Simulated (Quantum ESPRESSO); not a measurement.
# Band extrema and thermoelectric coefficients of ZnS (3C polytype, cell built by hand), part 4 of 5

How do electrons and holes move in ZnS (3C polytype, cell built by hand)? Find the band edges, their curvature and the transport coefficients against doping.

Quantum ESPRESSO 7.5; DFT PBEsol, scalar-relativistic, plane waves, GBRV ultrasoft pseudopotentials.

So far, gap on the ground-state mesh (eV): step 2 (a first look on a coarse mesh) 1.96; step 3 (relaxing the structure) 2.09. The relaxed cell has a = 5.351 Å (conventional setting).

### Step 5. Band mesh and path

A mesh of 18×18×18 points at fixed density shows where the extrema lie and feeds the interpolation.

Contents of nscf.in:

```
&control
  verbosity = 'high'
   calculation = 'nscf'
   prefix = 'x'
   outdir = './tmp'
   pseudo_dir = './pseudo'
/
&system
  nbnd = 21
   ibrav = 0
   nat = 2
   ntyp = 2
   ecutwfc = 45.0
   ecutrho = 270.0
   occupations = 'fixed'
/
&electrons
  diago_full_acc = .true.
  diago_thr_init = 1.0d-9
   conv_thr = 1.0d-12
   mixing_beta = 0.7
   electron_maxstep = 100
/
ATOMIC_SPECIES
 Zn     65.3800  Zn.upf
 S      32.0600  S.upf
CELL_PARAMETERS angstrom
     0.000000000    2.675377922    2.675377922
     2.675377922    0.000000000    2.675377922
     2.675377922    2.675377922    0.000000000
ATOMIC_POSITIONS crystal
 Zn     0.000000000   0.000000000   0.000000000
 S      0.750000000   0.750000000   0.750000000
K_POINTS automatic
 18 18 18 0 0 0
```

On the command line:

```console
$ OMP_NUM_THREADS=1 mpirun -n 4 pw.x -nk 4 -in nscf.in > nscf.out
```

What it wrote:

```text
[banner, memory and clock lines left out]
Program PWSCF v.7.5

     Atomic positions and unit cell read from directory:
     ./tmp/x.save/

     Message from routine setup:
     using ibrav=0 with symmetry is DISCOURAGED, use correct ibrav instead

     G-vector sticks info

     bravais-lattice index     =            0
     lattice parameter (alat)  =       7.1499  a.u.
     unit-cell volume          =     258.4533 (a.u.)^3
     number of atoms/cell      =            2
     number of atomic types    =            2
     number of electrons       =        26.00
     number of Kohn-Sham states=           21
     kinetic-energy cutoff     =      45.0000  Ry
     charge density cutoff     =     270.0000  Ry
     Exchange-correlation= SLA  PW   PSX  PSC
                           (   1   4  10   8   0   0   0)

     celldm(1)=   7.149884  celldm(2)=   0.000000  celldm(3)=   0.000000
     celldm(4)=   0.000000  celldm(5)=   0.000000  celldm(6)=   0.000000

     crystal axes: (cart. coord. in units of alat)
               a(1) = (   0.000000   0.707107   0.707107 )
               a(2) = (   0.707107   0.000000   0.707107 )
               a(3) = (   0.707107   0.707107   0.000000 )

     reciprocal axes: (cart. coord. in units 2 pi/alat)
               b(1) = ( -0.707107  0.707107  0.707107 )
               b(2) = (  0.707107 -0.707107  0.707107 )
               b(3) = (  0.707107  0.707107 -0.707107 )

     PseudoPot. # 1 for Zn read from file:
     ./pseudo/Zn.upf
     Pseudo is Ultrasoft, Zval = 20.0
     Using radial grid of  943 points,  6 beta functions with:
                l(1) =   0
                l(2) =   0
                l(3) =   1
                l(4) =   1
                l(5) =   2
                l(6) =   2
     Q(r) pseudized with  8 coefficients,  rinner =    1.100   1.100   1.100
                                                       1.100   1.100

     PseudoPot. # 2 for S  read from file:
     ./pseudo/S.upf
     Pseudo is Ultrasoft + core correction, Zval =  6.0
     Using radial grid of  907 points,  6 beta functions with:
                l(1) =   0
                l(2) =   0
                l(3) =   1
                l(4) =   1
                l(5) =   2
                l(6) =   2
     Q(r) pseudized with  8 coefficients,  rinner =    1.300   1.300   1.300
                                                       1.300   1.300

     atomic species   valence    mass     pseudopotential
     Zn               20.00    65.38000     Zn( 1.00)
     S                 6.00    32.06000     S ( 1.00)

     24 Sym. Ops. (no inversion) found

   Cartesian axes

     site n.     atom                  positions (alat units)
         1        Zn     tau(   1) = (   0.0000000   0.0000000   0.0000000  )
         2        S      tau(   2) = (   1.0606602   1.0606602   1.0606602  )

   Crystallographic axes

     site n.     atom                  positions (cryst. coord.)
         1        Zn     tau(   1) = (  0.0000000  0.0000000  0.0000000  )
         2        S      tau(   2) = (  0.7500000  0.7500000  0.7500000  )

     number of k points=   195
                       cart. coord. in units 2pi/alat
        k(    1) = (   0.0000000   0.0000000   0.0000000), wk =   0.0003429
        k(    2) = (   0.0392837   0.0392837  -0.0392837), wk =   0.0027435
        k(    3) = (   0.0785674   0.0785674  -0.0785674), wk =   0.0027435
        k(    4) = (   0.1178511   0.1178511  -0.1178511), wk =   0.0027435
        k(    5) = (   0.1571348   0.1571348  -0.1571348), wk =   0.0027435
        k(    6) = (   0.1964186   0.1964186  -0.1964186), wk =   0.0027435
        [...]

                       cryst. coord.
        k(    1) = (   0.0000000   0.0000000   0.0000000), wk =   0.0003429
        k(    2) = (  -0.0000000  -0.0000000   0.0555556), wk =   0.0027435
        k(    3) = (  -0.0000000  -0.0000000   0.1111111), wk =   0.0027435
        k(    4) = (   0.0000000   0.0000000   0.1666667), wk =   0.0027435
        k(    5) = (  -0.0000000  -0.0000000   0.2222222), wk =   0.0027435
        k(    6) = (  -0.0000000  -0.0000000   0.2777778), wk =   0.0027435
        [...]

     Dense  grid:    19579 G-vectors     FFT dimensions: (  40,  40,  40)

     Smooth grid:    10489 G-vectors     FFT dimensions: (  32,  32,  32)

     Dynamical RAM for                 wfc:       0.42 MB

     Dynamical RAM for     wfc (w. buffer):       0.42 MB

     Dynamical RAM for           str. fact:       0.60 MB

     Dynamical RAM for           local pot:       0.00 MB

     Dynamical RAM for          nlocal pot:       0.72 MB

     Dynamical RAM for                qrad:       2.64 MB

     Dynamical RAM for          rho,v,vnew:       2.36 MB

     Dynamical RAM for           G-vectors:       1.20 MB

     Dynamical RAM for          h,s,v(r/c):       0.08 MB

     Dynamical RAM for          <psi|beta>:       0.01 MB

     Dynamical RAM for                 psi:       0.84 MB

     Dynamical RAM for                hpsi:       0.84 MB

     Dynamical RAM for                spsi:       0.84 MB

     Dynamical RAM for      wfcinit/wfcrot:       0.85 MB

     Dynamical RAM for           addusdens:      14.19 MB

     The potential is recalculated from file :
     ./tmp/x.save/charge-density

     Starting wfcs are   17 randomized atomic wfcs +    4 random wfcs

     Band Structure Calculation
     Davidson diagonalization with overlap

     Computing kpt #:     1  of    49 on this pool

     Computing kpt #:     2  of    49 on this pool

     Computing kpt #:     3  of    49 on this pool

     Computing kpt #:     4  of    49 on this pool

     Computing kpt #:     5  of    49 on this pool

     Computing kpt #:     6  of    49 on this pool

     Computing kpt #:     7  of    49 on this pool

     Computing kpt #:     8  of    49 on this pool

     Computing kpt #:     9  of    49 on this pool

     Computing kpt #:    10  of    49 on this pool

     Computing kpt #:    11  of    49 on this pool

     Computing kpt #:    12  of    49 on this pool

     Computing kpt #:    13  of    49 on this pool

     Computing kpt #:    14  of    49 on this pool

     Computing kpt #:    15  of    49 on this pool

     Computing kpt #:    16  of    49 on this pool

[...]
Computing kpt #:    42  of    49 on this pool

     Computing kpt #:    43  of    49 on this pool

     Computing kpt #:    44  of    49 on this pool

     Computing kpt #:    45  of    49 on this pool

     Computing kpt #:    46  of    49 on this pool

     Computing kpt #:    47  of    49 on this pool

     Computing kpt #:    48  of    49 on this pool

     Computing kpt #:    49  of    49 on this pool

     ethr =  1.00E-09,  avg # of iterations = 29.1

     End of band structure calculation

          k = 0.0000 0.0000 0.0000 (  1363 PWs)   bands (ev):

  -117.5881 -71.9172 -71.9172 -71.9172  -6.2977   0.5772   0.5772   0.5772
     1.1137   1.1137   7.0738   7.0738   7.0738   9.1687  13.3220  13.3220
    13.3220  18.6759  18.6759  18.8872  21.5262

          k = 0.0393 0.0393-0.0393 (  1327 PWs)   bands (ev):

  -117.5880 -71.9171 -71.9171 -71.9170  -6.2724   0.5761   0.5819   0.5819
     1.1133   1.1133   6.7678   7.0402   7.0402   9.4171  13.2833  13.3806
    13.3806  18.5033  18.5033  19.0971  21.2933

          k = 0.0786 0.0786-0.0786 (  1321 PWs)   bands (ev):

  -117.5880 -71.9170 -71.9170 -71.9170  -6.1983   0.5741   0.5953   0.5953
     1.1121   1.1121   6.1009   6.9465   6.9465   9.8907  13.2363  13.5377
    13.5377  18.1589  18.1589  19.5757  20.9324

          k = 0.1179 0.1179-0.1179 (  1321 PWs)   bands (ev):

  -117.5880 -71.9170 -71.9170 -71.9170  -6.0806   0.5770   0.6150   0.6150
     1.1115   1.1115   5.3205   6.8101   6.8101  10.2872  13.3327  13.7405
    13.7405  17.8788  17.8788  19.6586  21.2624

     [... levels at further points cut ...]
          k =-0.7071 0.3143-0.0000 (  1324 PWs)   bands (ev):

  -117.5880 -71.9172 -71.9171 -71.9171  -4.9481   0.6982   0.8810   1.0232
     1.0888   1.5405   2.2920   4.1388   4.2135  12.4768  13.0500  15.0371
    15.2386  19.6231  20.8061  21.8632  22.1329

     highest occupied, lowest unoccupied level (ev):     7.0738    9.1687

     XML data file, pseudopotentials, collected wavefunctions
```

It took 18 s on 4 MPI ranks of Intel Xeon at 2.70GHz, shared host; peak memory 0.08 GiB.

Numbers from this step:

| Property | Result |
| --- | --- |
| gap on the band mesh | 2.095 eV |

### Step 6. Bands along a path

Eigenvalues along a path through the zone show the dispersion between the points of the mesh.

A path through the symmetry points, for the eye.

bands.in, as its differences from nscf.in of step 5:

```diff
@@ -2,3 +2,3 @@
   verbosity = 'high'
-   calculation = 'nscf'
+   calculation = 'bands'
    prefix = 'x'
@@ -33,3 +33,12 @@
  S      0.750000000   0.750000000   0.750000000
-K_POINTS automatic
- 18 18 18 0 0 0
+K_POINTS crystal
+ 50
+   0.000000000  0.000000000  0.000000000 1
+  -0.062500000 -0.062500000  0.000000000 1
+  -0.125000000 -0.125000000  0.000000000 1
+  -0.187500000 -0.187500000  0.000000000 1
+  -0.250000000 -0.250000000  0.000000000 1
+  -0.312500000 -0.312500000  0.000000000 1
+  -0.375000000 -0.375000000  0.000000000 1
+  -0.437500000 -0.437500000  0.000000000 1
+      [... 42 more points cut here ...]
```

On the command line:

```console
$ OMP_NUM_THREADS=1 mpirun -n 4 pw.x -nk 4 -in bands.in > bands.out
```

What it wrote:

```text
[banner, memory and clock lines left out]
Program PWSCF v.7.5

     Atomic positions and unit cell read from directory:
     ./tmp/x.save/

     Message from routine setup:
     using ibrav=0 with symmetry is DISCOURAGED, use correct ibrav instead

     G-vector sticks info

     bravais-lattice index     =            0
     lattice parameter (alat)  =       7.1499  a.u.
     unit-cell volume          =     258.4533 (a.u.)^3
     number of atoms/cell      =            2
     number of atomic types    =            2
     number of electrons       =        26.00
     number of Kohn-Sham states=           21
     kinetic-energy cutoff     =      45.0000  Ry
     charge density cutoff     =     270.0000  Ry
     Exchange-correlation= SLA  PW   PSX  PSC
                           (   1   4  10   8   0   0   0)

     celldm(1)=   7.149884  celldm(2)=   0.000000  celldm(3)=   0.000000
     celldm(4)=   0.000000  celldm(5)=   0.000000  celldm(6)=   0.000000

     crystal axes: (cart. coord. in units of alat)
               a(1) = (   0.000000   0.707107   0.707107 )
               a(2) = (   0.707107   0.000000   0.707107 )
               a(3) = (   0.707107   0.707107   0.000000 )

     reciprocal axes: (cart. coord. in units 2 pi/alat)
               b(1) = ( -0.707107  0.707107  0.707107 )
               b(2) = (  0.707107 -0.707107  0.707107 )
               b(3) = (  0.707107  0.707107 -0.707107 )

     PseudoPot. # 1 for Zn read from file:
     ./pseudo/Zn.upf
     Pseudo is Ultrasoft, Zval = 20.0
     Using radial grid of  943 points,  6 beta functions with:
                l(1) =   0
                l(2) =   0
                l(3) =   1
                l(4) =   1
                l(5) =   2
                l(6) =   2
     Q(r) pseudized with  8 coefficients,  rinner =    1.100   1.100   1.100
                                                       1.100   1.100

     PseudoPot. # 2 for S  read from file:
     ./pseudo/S.upf
     Pseudo is Ultrasoft + core correction, Zval =  6.0
     Using radial grid of  907 points,  6 beta functions with:
                l(1) =   0
                l(2) =   0
                l(3) =   1
                l(4) =   1
                l(5) =   2
                l(6) =   2
     Q(r) pseudized with  8 coefficients,  rinner =    1.300   1.300   1.300
                                                       1.300   1.300

     atomic species   valence    mass     pseudopotential
     Zn               20.00    65.38000     Zn( 1.00)
     S                 6.00    32.06000     S ( 1.00)

     24 Sym. Ops. (no inversion) found

   Cartesian axes

     site n.     atom                  positions (alat units)
         1        Zn     tau(   1) = (   0.0000000   0.0000000   0.0000000  )
         2        S      tau(   2) = (   1.0606602   1.0606602   1.0606602  )

   Crystallographic axes

     site n.     atom                  positions (cryst. coord.)
         1        Zn     tau(   1) = (  0.0000000  0.0000000  0.0000000  )
         2        S      tau(   2) = (  0.7500000  0.7500000  0.7500000  )

     number of k points=    50
                       cart. coord. in units 2pi/alat
        k(    1) = (   0.0000000   0.0000000   0.0000000), wk =   0.0400000
        k(    2) = (   0.0000000   0.0000000  -0.0883883), wk =   0.0400000
        k(    3) = (   0.0000000   0.0000000  -0.1767767), wk =   0.0400000
        k(    4) = (   0.0000000   0.0000000  -0.2651650), wk =   0.0400000
        k(    5) = (   0.0000000   0.0000000  -0.3535534), wk =   0.0400000
        k(    6) = (  -0.0000000  -0.0000000  -0.4419417), wk =   0.0400000
        [...]

                       cryst. coord.
        k(    1) = (   0.0000000   0.0000000   0.0000000), wk =   0.0400000
        k(    2) = (  -0.0625000  -0.0625000   0.0000000), wk =   0.0400000
        k(    3) = (  -0.1250000  -0.1250000   0.0000000), wk =   0.0400000
        k(    4) = (  -0.1875000  -0.1875000   0.0000000), wk =   0.0400000
        k(    5) = (  -0.2500000  -0.2500000   0.0000000), wk =   0.0400000
        k(    6) = (  -0.3125000  -0.3125000  -0.0000000), wk =   0.0400000
        [...]

     Dense  grid:    19579 G-vectors     FFT dimensions: (  40,  40,  40)

     Smooth grid:    10489 G-vectors     FFT dimensions: (  32,  32,  32)

     Dynamical RAM for                 wfc:       0.42 MB

     Dynamical RAM for     wfc (w. buffer):       0.42 MB

     Dynamical RAM for           str. fact:       0.60 MB

     Dynamical RAM for           local pot:       0.00 MB

     Dynamical RAM for          nlocal pot:       0.72 MB

     Dynamical RAM for                qrad:       2.64 MB

     Dynamical RAM for          rho,v,vnew:       2.36 MB

     Dynamical RAM for           G-vectors:       1.20 MB

     Dynamical RAM for          h,s,v(r/c):       0.08 MB

     Dynamical RAM for          <psi|beta>:       0.01 MB

     Dynamical RAM for                 psi:       0.84 MB

     Dynamical RAM for                hpsi:       0.84 MB

     Dynamical RAM for                spsi:       0.84 MB

     Dynamical RAM for      wfcinit/wfcrot:       0.85 MB

     Dynamical RAM for           addusdens:      14.19 MB

     The potential is recalculated from file :
     ./tmp/x.save/charge-density

     Starting wfcs are   17 randomized atomic wfcs +    4 random wfcs

     Band Structure Calculation
     Davidson diagonalization with overlap

     Computing kpt #:     1  of    13 on this pool

     Computing kpt #:     2  of    13 on this pool

     Computing kpt #:     3  of    13 on this pool

     Computing kpt #:     4  of    13 on this pool

     Computing kpt #:     5  of    13 on this pool

     Computing kpt #:     6  of    13 on this pool

     Computing kpt #:     7  of    13 on this pool

     Computing kpt #:     8  of    13 on this pool

     Computing kpt #:     9  of    13 on this pool

     Computing kpt #:    10  of    13 on this pool

     Computing kpt #:    11  of    13 on this pool

     Computing kpt #:    12  of    13 on this pool

     Computing kpt #:    13  of    13 on this pool

     ethr =  1.00E-09,  avg # of iterations = 28.0

     End of band structure calculation

          k = 0.0000 0.0000 0.0000 (  1363 PWs)   bands (ev):

  -117.5881 -71.9172 -71.9172 -71.9172  -6.2977   0.5772   0.5772   0.5772
     1.1137   1.1137   7.0738   7.0738   7.0738   9.1687  13.3220  13.3220
    13.3220  18.6759  18.6759  18.8872  21.5262

          k = 0.0000 0.0000-0.0884 (  1323 PWs)   bands (ev):

  -117.5880 -71.9170 -71.9170 -71.9169  -6.2551   0.5702   0.5878   0.5878
     1.1088   1.1169   6.6998   6.9531   6.9531   9.5801  13.1062  13.4968
    13.4968  18.0780  18.7247  19.2537  21.6797

          k = 0.0000 0.0000-0.1768 (  1315 PWs)   bands (ev):

  -117.5880 -71.9170 -71.9170 -71.9170  -6.1309   0.5513   0.6187   0.6187
     1.0952   1.1259   5.9736   6.6338   6.6338  10.3843  12.5934  13.9798
    13.9798  16.9766  18.8690  20.2170  22.1354

          k = 0.0000 0.0000-0.2652 (  1319 PWs)   bands (ev):

  -117.5880 -71.9171 -71.9170 -71.9170  -5.9365   0.5270   0.6684   0.6684
     1.0781   1.1392   5.1946   6.2063   6.2063  11.1518  11.9956  14.6871
    14.6871  16.0699  19.1026  21.5301  22.7560

     [... levels at further points cut ...]
          k = 0.0000 0.0000-0.7071 (  1298 PWs)   bands (ev):

  -117.5879 -71.9170 -71.9170 -71.9170  -4.9546   0.5097   0.9453   0.9453
     1.1962   1.3374   2.3490   4.7121   4.7121  10.2416  11.0226  18.0878
    19.1150  19.1150  20.5205  21.3890  21.3890

     XML data file, pseudopotentials, collected wavefunctions
```

Elapsed: 5.8 s, on 4 MPI ranks; peak memory 0.08 GiB; 22 s of CPU time.

The electronic bands at the labelled points (eV, zero at the Fermi or highest occupied level of the dense run; v1 is the highest filled band, c1 the lowest empty one):

```tsv
point	v3	v2	v1	c1	c2	c3	c4
Γ	0.00	0.00	0.00	2.10	6.25	6.25	6.25
halfway	-2.64	-1.32	-1.32	4.30	4.55	8.47	8.47
X	-4.72	-2.36	-2.36	3.17	3.95	11.01	12.04
halfway	-4.74	-2.77	-2.25	3.50	4.49	10.29	11.05
U	-4.82	-3.31	-1.92	3.95	5.92	9.29	9.72
jump to K	-4.82	-3.31	-1.92	3.95	5.92	9.29	9.72
halfway	-3.20	-1.82	-0.52	4.50	6.32	6.91	7.20
Γ	0.00	0.00	0.00	2.10	6.25	6.25	6.25
halfway	-2.95	-0.50	-0.50	3.44	6.86	6.89	6.89
L	-5.56	-0.92	-0.92	3.24	6.78	6.78	8.79
halfway	-5.11	-2.48	-1.56	4.85	5.77	7.78	8.96
W	-4.78	-2.95	-2.87	5.55	6.10	7.79	8.02
halfway	-4.75	-2.67	-2.63	4.08	4.78	9.63	9.88
X	-4.72	-2.36	-2.36	3.17	3.95	11.01	12.04
```

The electronic bands as a text plot (rows in eV, shown from -5.6 to 6.2 only):

```
    6.0 |++               +      ++++++++++          ++ ++++
    5.5 |  ++            +                             ++++++
    5.0 |    +          +     ++                      ++    ++
    4.5 |     ++++     +   +++  +                    +        +
    4.0 |    +  +++++++  ++      ++                 +        + ++
    3.5 |  ++     +    ++                  +++++  ++          ++
    3.1 |          ++++            ++    ++     ++              +
    2.6 | +                          +  +
    2.1 |+                            ++
    1.6 |
    1.1 |
    0.6 |
    0.1 |**                        ******
   -0.4 | ***                   ******  *****
   -0.9 |  ***                **             ********
   -1.4 |     **           ***   ****    **         ***
   -1.9 |    *  ***      **     *          *         * *
   -2.4 |          ******     ** **                   * **    ***
   -2.9 |     **       **   **              *          *  ****
   -3.3 |       **       ***    *                       **
   -3.8 |         *           **             **
   -4.3 |          **       **                 *
   -4.8 |            *******                           **********
   -5.3 |                                       *******
         Γ           X  U|K            Γ         L        W     X
```

The path shows a direct gap of 2.10 eV (valence top at Γ, conduction bottom at Γ).

(Continued in part 5 of 5.)

[Launcher and loader lines and one remark on files are left out of these logs.]

[Logs are printed without paths, hosts, clocks, repeated set-up lines and the standing remarks that a program may print on its own settings, such as how far it seeks lower states.]

[Hosts, paths, dates, database ids (printed as entryN), source tags and the programs' standing remarks are cut or masked in the printed files.]
